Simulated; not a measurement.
## Changed inputs in constrained RPA: MnTl2Cl6 (started from the K2PtCl6 type) (Fm-3m)

Wanted: the sensitivity and cost of U and J for MnTl2Cl6 (started from the K2PtCl6 type) (Fm-3m).

Program: an electronic-structure code. Level of theory: constrained RPA on PBEsol, plane waves, PAW. Results are calculated unless marked as measured.

Report form: the programs' logs are mostly left out.

The structure was built from a prototype and need not be the compound's stable phase.

In doubt: RPA on norm-conserving files with a d shell is listed as unsure (step 8), so the values of those runs are not to be relied on.

## 1. The starting structure

The structure is cubic, space group Fm-3m (No. 225). Conventional cell: a = 9.427 Å, b = 9.427 Å, c = 9.427 Å, α = 90.00°, β = 90.00°, γ = 90.00°. Tl has 12 Cl at 3.34 Å nearest. Mn has 6 Cl at 2.23 Å nearest. Cl has 1 Mn at 2.23 Å nearest. Farther neighbours and most contacts between anions are not listed.

The structure was relaxed with PBEsol. The structure type comes from a generator and need not be one that this composition takes. The structure was generated from a model, not taken from a measurement. The runs that relaxed it are not among those shown. The program's search for lower electronic states was switched off, so nothing shows that the state found is the lowest. Spin-orbit coupling is left out unless a step names it. The default PAW set here is soft_2. Its files were made with PBE.

## 2. Base: Mn t2g, bands v2 to c1, 2×2×2 mesh, medium accuracy

Constrained RPA screens the interaction with every transition except those inside the target bands, which a later many-body model would treat itself.

The input, input.yaml:

```yaml
crystal:
  lattice:
    - [0.0, 4.71356395, 4.71356395]
    - [4.71356395, 0.0, 4.71356395]
    - [4.71356395, 4.71356395, 0.0]
  atoms:
    - { symbol: Tl, position: [0.25, 0.25, 0.25] }
    - { symbol: Tl, position: [0.75, 0.75, 0.75] }
    - { symbol: Mn, position: [0.0, 0.0, 0.0] }
    - { symbol: Cl, position: [0.2363432081, 0.2363432081, 0.7636567919] }
    - { symbol: Cl, position: [0.7636567919, 0.7636567919, 0.2363432081] }
    - { symbol: Cl, position: [0.2363432081, 0.7636567919, 0.2363432081] }
    - { symbol: Cl, position: [0.7636567919, 0.2363432081, 0.7636567919] }
    - { symbol: Cl, position: [0.7636567919, 0.2363432081, 0.2363432081] }
    - { symbol: Cl, position: [0.2363432081, 0.7636567919, 0.7636567919] }
kpoints:
  mp_grid: { grid: [4, 4, 4] }
hamiltonian:
  xc: pbesol
scf:
  occupations: { method: gaussian, width: 0.08 }
  n_extra_bands: 19
  max_iter: 150
  lower_state_search: "off"
output:
  crpa:
    kmesh: [2, 2, 2]
    target_bands: [v2, c1]
    projections: [{ species: Mn, l: d, shell: 3, orbitals: [dxz, dyz, dxy] }]
  local_orbitals:
    kmesh: [4, 4, 4]
    orbitals: [{ species: Mn, l: d, shell: 3, orbitals: [dxz, dyz, dxy] }]
    window: { bands: [v2, c1] }
    seedname: lo
```

Command:

```sh
$ dft run input.yaml --threads 4 --pin off --max-ram 14745MiB --backend cpu --events-out ev --progress --plain --runs-dir out
```

Run time: 33 s. Hardware: 4 threads of Arm Neoverse V1, shared host; peak memory 1 GiB.

This step gave:

| Quantity | Value |
| --- | --- |
| U | 2.369 eV |
| U prime (inter-orbital) | 1.620 eV |
| J | 0.3423 eV |
| bare V | 15.26 eV |
| bare J | 0.5033 eV |
| stated bound on U | 0.002746 eV |
| U over bare V | 0.1553 |
| electrons in the window | 3.000 |
| head of the constrained inverse dielectric matrix | 0.1183 |
| least eigenvalue of the projection's overlap | 0.5964 |
| target functions | 3 |
| bands in the sums | 86 |
| r.m.s. miss of the model bands | 0.002911 eV |
| width of the target bands | 0.6060 eV |
| weight of the projected orbitals in the window | 0.7178 |

On the Mn t2g shell, screening brings the on-site interaction from 15.3 eV down to U = 2.37 eV.

## 3. Changed: 4×4×4 mesh

input.yaml: that of step 2 with these lines changed.

```diff
@@ -26,9 +26,4 @@
   crpa:
-    kmesh: [2, 2, 2]
+    kmesh: [4, 4, 4]
     target_bands: [v2, c1]
     projections: [{ species: Mn, l: d, shell: 3, orbitals: [dxz, dyz, dxy] }]
-  local_orbitals:
-    kmesh: [4, 4, 4]
-    orbitals: [{ species: Mn, l: d, shell: 3, orbitals: [dxz, dyz, dxy] }]
-    window: { bands: [v2, c1] }
-    seedname: lo
```

Elapsed: 6.3 min, on 4 threads; peak memory 1.4 GiB; 25 min of CPU time.

This step gave:

| Item | Value |
| --- | --- |
| U | 2.319 eV |
| U prime (inter-orbital) | 1.601 eV |
| J | 0.3283 eV |
| bare V | 14.82 eV |
| bare J | 0.4906 eV |
| stated bound on U | 0.002774 eV |
| U over bare V | 0.1564 |
| electrons in the window | 3.000 |
| head of the constrained inverse dielectric matrix | 0.1692 |
| least eigenvalue of the projection's overlap | 0.5964 |
| target functions | 3 |
| bands in the sums | 86 |
| width of the target bands | 0.6060 eV |
| weight of the projected orbitals in the window | 0.7178 |

On the Mn t2g shell, screening brings the on-site interaction from 14.8 eV down to U = 2.32 eV.

## 4. Changed: sums over states

input.yaml: that of step 3 with these lines changed.

```diff
@@ -26,4 +26,7 @@
   crpa:
-    kmesh: [4, 4, 4]
+    kmesh: [2, 2, 2]
     target_bands: [v2, c1]
     projections: [{ species: Mn, l: d, shell: 3, orbitals: [dxz, dyz, dxy] }]
+    accuracy: sum_over_states
+    n_empty_bands: 168
+    ecut_chi: 70
```

Elapsed: 9.5 s, on 4 threads; peak memory 0.99 GiB.

This variant gives U = 2.66 eV against 2.37 eV. It is a finite sum over empty states with no bound on its error and stays out of the table below.

## 5. Changed: accuracy high

input.yaml: that of step 4 with these lines changed.

```diff
@@ -29,4 +29,2 @@
     projections: [{ species: Mn, l: d, shell: 3, orbitals: [dxz, dyz, dxy] }]
-    accuracy: sum_over_states
-    n_empty_bands: 168
-    ecut_chi: 70
+    accuracy: high
```

Run time: 38 s. Hardware: 4 threads; peak memory 1.1 GiB.

This step gave:

| Item | Value |
| --- | --- |
| U | 2.370 eV |
| U prime (inter-orbital) | 1.620 eV |
| J | 0.3424 eV |
| bare V | 15.26 eV |
| bare J | 0.5033 eV |
| stated bound on U | 5.46e-4 eV |
| U over bare V | 0.1553 |
| electrons in the window | 3.000 |
| head of the constrained inverse dielectric matrix | 0.1183 |
| least eigenvalue of the projection's overlap | 0.5964 |
| target functions | 3 |
| bands in the sums | 86 |
| width of the target bands | 0.6060 eV |
| weight of the projected orbitals in the window | 0.7178 |

On the Mn t2g shell, screening brings the on-site interaction from 15.3 eV down to U = 2.37 eV.

## 6. Changed: sums without a band count

input.yaml: that of step 5 with these lines changed.

```diff
@@ -29,2 +29,2 @@
     projections: [{ species: Mn, l: d, shell: 3, orbitals: [dxz, dyz, dxy] }]
-    accuracy: high
+    accuracy: sum_over_states
```

Elapsed: 0.13 s, on 4 threads; peak memory 0.097 GiB.

The input was rejected at the start.

The program's message: “Error: 2 input errors — fix all and re-run”

The fault put into this input: sums without a band count.

## 7. Changed: potentials

input.yaml: that of step 6 with these lines changed.

```diff
@@ -19,2 +19,3 @@
   xc: pbesol
+  pseudopotentials: { kind: paw, source: dft }
 scf:
@@ -29,2 +30 @@
     projections: [{ species: Mn, l: d, shell: 3, orbitals: [dxz, dyz, dxy] }]
-    accuracy: sum_over_states
```

It took 76 s on 4 threads; peak memory 1.8 GiB.

Numbers from this step:

```
U                                                 : 2.372 eV
U prime (inter-orbital)                           : 1.624 eV
J                                                 : 0.3418 eV
bare V                                            : 15.26 eV
bare J                                            : 0.5038 eV
stated bound on U                                 : 0.002702 eV
U over bare V                                     : 0.1554
electrons in the window                           : 3.000
head of the constrained inverse dielectric matrix : 0.1188
least eigenvalue of the projection's overlap      : 0.6057
target functions                                  : 3
bands in the sums                                 : 102
width of the target bands                         : 0.6052 eV
weight of the projected orbitals in the window    : 0.7266
```

On the Mn t2g shell, screening brings the on-site interaction from 15.3 eV down to U = 2.37 eV.

## 8. Changed: potentials

This step: constrained RPA on PBEsol, plane waves, norm-conserving pseudopotentials.

input.yaml: that of step 7 with these lines changed.

```diff
@@ -19,3 +19,3 @@
   xc: pbesol
-  pseudopotentials: { kind: paw, source: dft }
+  pseudopotentials: { kind: nc }
 scf:
```

Wall time 2.2 min (4 threads); peak memory 2.4 GiB.

Numbers from this step:

* U: 2.392 eV
* U prime (inter-orbital): 1.643 eV
* J: 0.3420 eV
* bare V: 15.28 eV
* bare J: 0.5044 eV
* stated bound on U: 0.003616 eV
* U over bare V: 0.1565
* electrons in the window: 3.000
* head of the constrained inverse dielectric matrix: 0.1220
* least eigenvalue of the projection's overlap: 0.6084
* target functions: 3
* bands in the sums: 86
* width of the target bands: 0.6023 eV
* weight of the projected orbitals in the window: 0.7270

On the Mn t2g shell, screening brings the on-site interaction from 15.3 eV down to U = 2.39 eV.

## 9. Side by side

Times are wall times on 4 threads of Arm Neoverse V1, shared host, good to a factor of about two.

| run | bare V (eV) | U (eV) | J (eV) | bound on U (eV) | width (eV) | time |
| --- | --- | --- | --- | --- | --- | --- |
| target window | 15.26 | 2.369 | 0.342 | 0.0027 | 0.61 | 33 s |
| 4×4×4 mesh | 14.82 | 2.319 | 0.328 | 0.0028 | 0.61 | 6.3 min |
| accuracy high | 15.26 | 2.370 | 0.342 | 0.0005 | 0.61 | 38 s |
| potentials | 15.26 | 2.372 | 0.342 | 0.0027 | 0.61 | 76 s |
| potentials | 15.28 | 2.392 | 0.342 | 0.0036 | 0.60 | 2.2 min |

## 10. What came out

| Quantity | Value |
| --- | --- |
| target window | U 2.37 eV, J 0.34 eV |
| 4×4×4 mesh | U 2.32 eV, J 0.33 eV |
| accuracy high | U 2.37 eV, J 0.34 eV |
| potentials | U 2.37 eV, J 0.34 eV |
| potentials | U 2.39 eV, J 0.34 eV |

In words: 4×4×4 mesh moves U by −0.05 eV at 11 times the time. Accuracy high moves U by +0.0003 eV (within the solver's bounds, for the mean over orbitals). Potentials moves U by +0.003 eV (within the solver's bounds, for the mean over orbitals) at 2.3 times the time. Potentials moves U by +0.02 eV at 3.9 times the time. The printed bound covers the solver alone, not the mesh. The parent state is non-magnetic and the interaction static (zero frequency); U depends on the window and the orbitals, so it belongs to this model alone. Spin-orbit coupling, which is strong for atoms this heavy, is left out. Coarse meshes can leave U off its limit, most where the target bands are metallic.

[Paths, hosts, dates, memory and timing lines, banners, echoed tables and standing remarks are left out of the program output.]

[Logs are printed without paths, hosts, clocks, repeated set-up lines and the standing remarks that a program may print on its own settings, such as how far it seeks lower states.]

[Runs of the session that timed out or met a known fault of the program may be left out.]

[Hosts, paths, dates, database ids (printed as entryN), source tags and the programs' standing remarks are cut or masked in the printed files.]
